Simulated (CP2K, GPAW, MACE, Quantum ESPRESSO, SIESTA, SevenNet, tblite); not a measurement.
**Site energies of Ge in place of Si in Σ13 (510)[001] symmetric tilt boundary in Si with 11 % As, 4 of 8 solute atoms at the boundaries (76 atoms) across programs**

Aim: compare the energies of Ge in place of Si at unlike sites of Σ13 (510)[001] symmetric tilt boundary in Si with 11 % As, 4 of 8 solute atoms at the boundaries (76 atoms), with plane waves as the reference.

Results are calculated, not measured.

## (1) Set-up

The cell holds 76 atoms (8 As and 68 Si), with edges of 5.48, 13.97 and 20.95 Å. Recipe: Two grains of Si, mirror images, two boundaries a cell, the joint chosen and relaxed with the MACE-MP-0b2 potential; the cell scaled by Vegard's rule for 8 As among 76 atoms, 4 of them put at random on the 25 sites nearest the other grain and the rest on the 25 sites farthest from it; atoms relaxed with that potential at fixed cell. Lattice constants are starting values near those of PBE. Then the atoms were relaxed with MACE MP-0b3 medium in the fixed cell. Regions: lower grain, 40 atoms; upper grain, 36 atoms.

## (2) The reference input

Quantum ESPRESSO 7.5: Kohn-Sham DFT, PBE, SSSP efficiency 1.3.0 pseudopotentials, plane waves. Its input, pw.in, for the unchanged cell:

```
&control
  calculation = 'scf'
  pseudo_dir = './pseudo'
  outdir = './tmp'
  disk_io = 'none'
  tprnfor = .true.
  tstress = .true.
/
&system
  ibrav = 0
  nat = 76
  ntyp = 2
  ecutwfc = 45
  ecutrho = 360
  nosym = .true.
  occupations = 'smearing'
  smearing = 'fd'
  degauss = 0.003675
/
&electrons
  conv_thr = 3.8e-07
  electron_maxstep = 100
  mixing_beta = 0.2
  mixing_mode = 'local-TF'
  diagonalization = 'david'
/
ATOMIC_SPECIES
As 74.922 As.upf
Si 28.085 Si.upf
CELL_PARAMETERS angstrom
5.48048 0.00000 0.00000
0.00000 13.97255 0.00000
0.00000 0.00000 20.94568
ATOMIC_POSITIONS crystal
As 0.86177 0.36873 0.97873
As 0.70360 0.09447 0.02047
Si 0.49998 0.59906 0.01625
As 0.37828 0.86042 0.98619
[... 70 atom lines left out ...]
Si 0.52349 0.33020 0.51976
Si 0.72132 0.83070 0.52284
K_POINTS gamma
```

```console
$ OMP_NUM_THREADS=1 mpirun -np 4 pw.x -in pw.in > output.txt
```

Wall time 2.4 min (4 MPI ranks of Arm Neoverse V2, shared host); peak memory 4.6 GiB.

It converged with an r.m.s. force component of 0.25 eV/Å and a pressure of -1.6 GPa.

## (3) The levels

The levels share the cells and solve them as single points, though not every level runs every cell. CPU time is summed over a level's finished runs, on a host shared with the other runs, so it is rough; the force column is the median over cells of the r.m.s. difference of force components from the reference.

| level | basis or training data | k-points | runs finished | CPU time | peak memory (GiB) | force difference (meV/Å) |
| --- | --- | --- | --- | --- | --- | --- |
| QE, PBE | plane waves, SSSP efficiency, 45/360 Ry | Γ | 6 of 6 | 65 min | 4.6 | reference |
| CP2K double zeta, PBE | DZVP-MOLOPT-SR, GTH-PBE potentials, 350 Ry | Γ | 5 of 5 | - | - | 25 |
| CP2K triple zeta, PBE | TZV2P-UZH, GTH-PBE potentials, 350 Ry | Γ | 5 of 5 | - | - | 19 |
| GPAW dzp, PBE | dzp orbitals, PAW, h 0.18 Å | Γ | 5 of 5 | - | - | 34 |
| SIESTA DZP, PBE | DZP orbitals, shift 0.01 Ry, mesh 300 Ry | Γ | 5 of 5 | - | - | 78 |
| CP2K double zeta, LDA | DZVP-MOLOPT-SR, GTH-PADE potentials, 350 Ry | Γ | 5 of 5 | - | - | 45 |
| CP2K double zeta, PBEsol | DZVP-MOLOPT-SR, GTH-PBE potentials, 350 Ry | Γ | 5 of 5 | - | - | 34 |
| tblite GFN1-xTB | tight binding with its own dispersion term | Γ | 4 of 5 | - | - | 190 |
| MACE MP-0b3 medium | trained on PBE(+U) plane-wave data | - | 6 of 6 | - | - | 247 |
| SevenNet 0 | trained on PBE(+U) plane-wave data | - | 6 of 6 | - | - | 248 |

Runs without a converged result: tblite GFN1-xTB, 1 single point (not converged). A level enters a table below only where it finished every cell that the table needs.

The reference's own r.m.s. force component runs from 242 to 251 meV/Å over these cells. MACE MP-0b3 medium relaxed the atoms, so in the cells that it relaxed its own forces are small, and its entry isn't an independent test there.

## (4) The sites

Each changed cell was relaxed with MACE MP-0b3 medium before the single points. Neighbours are the site's nearest atoms before the change.

```
site  nearest atoms  their mean distance (Å)  atoms within 6 Å       region  largest move on relaxing (Å)  longest force left in the reference (eV/Å)
Si37            Si3                     2.32                42  lower grain                          0.28                                        1.06
Si33            Si4                     2.35                42  lower grain                          0.09                                        1.00
Si35            Si4                     2.45                41  lower grain                          0.28                                        1.03
Si24            Si4                     2.37                42  lower grain                          0.06                                        1.00
Si52          Si3As                     2.39                39  upper grain                          0.09                                        0.98
```

## (5) Site energies

All changed cells hold the same atoms, so within one level their energies compare with no chemical potential. Energies in eV, less that of Si37, the reference's cheapest site; the last column is the largest deviation from the reference once each row's mean is taken off.

```
                   level  Si37  Si33   Si35  Si24  Si52  cheapest  largest deviation
                 QE, PBE  0.00  0.14   0.19  0.23  0.25      Si37                  -
   CP2K double zeta, PBE  0.00  0.16   0.19  0.25  0.26      Si37               0.01
   CP2K triple zeta, PBE  0.00  0.15   0.18  0.24  0.26      Si37               0.02
           GPAW dzp, PBE  0.00  0.17   0.21  0.27  0.28      Si37               0.02
         SIESTA DZP, PBE  0.00  0.20   0.27  0.28  0.30      Si37               0.05
   CP2K double zeta, LDA  0.00  0.12   0.19  0.19  0.22      Si37               0.03
CP2K double zeta, PBEsol  0.00  0.18   0.21  0.27  0.28      Si37               0.03
      MACE MP-0b3 medium  0.00  0.26  -0.05  0.29  0.27      Si35               0.24
              SevenNet 0  0.00  0.25   0.09  0.23  0.31      Si37               0.11
```

## (6) Outcome

In the reference the cheapest site is Si37 (Si3, lower grain) and the dearest Si52 (Si3As, upper grain), 0.25 eV higher. 7 of the 8 other levels pick the same cheapest site; MACE MP-0b3 medium picks Si35. CP2K double zeta, PBE follows the reference most closely (0.01 eV at worst) and MACE MP-0b3 medium least (0.24 eV).

The other programs at PBE deviate by 0.05 eV at most, the learned potentials by 0.11 to 0.24 eV.

**Limits.** The geometries are those of MACE MP-0b3 medium; forces of up to 1.1 eV/Å remain in the reference, so relaxing in DFT would lower the energies, by amounts that can differ from site to site and can change the order. For MACE MP-0b3 medium alone these are relaxed energies. Defects interact with their periodic images. Only 5 of the 68 Si sites are compared. Learned potentials don't solve for electrons, so the charge or spin state of a defect can't be set in them. The cell is under 6 Å thick along one periodic direction, so every atom has periodic images of itself close by, which move with it. The reference samples only Γ, in a cell whose shortest periodic width is 5 Å. The reference isn't exact: its cutoffs and mesh weren't converged further here. SIESTA's automatically made basis is far from complete, and its potentials were converted by us (checked for H, C, O, Si, Ge and Ca alone). The learned potentials mimic data converged in k, so the sampling error of the reference's coarse mesh counts against them here, while programs on the same mesh share it. Spin–orbit coupling is left out. Where levels are smeared, the DFT runs use Fermi–Dirac occupations at 580 K (0.05 eV), and energies are free energies.

[Logs are printed without paths, hosts, clocks, repeated set-up lines and the standing remarks that a program may print on its own settings, such as how far it seeks lower states.]

[Hosts, paths, dates, database ids (printed as entryN), source tags and the programs' standing remarks are cut or masked in the printed files.]
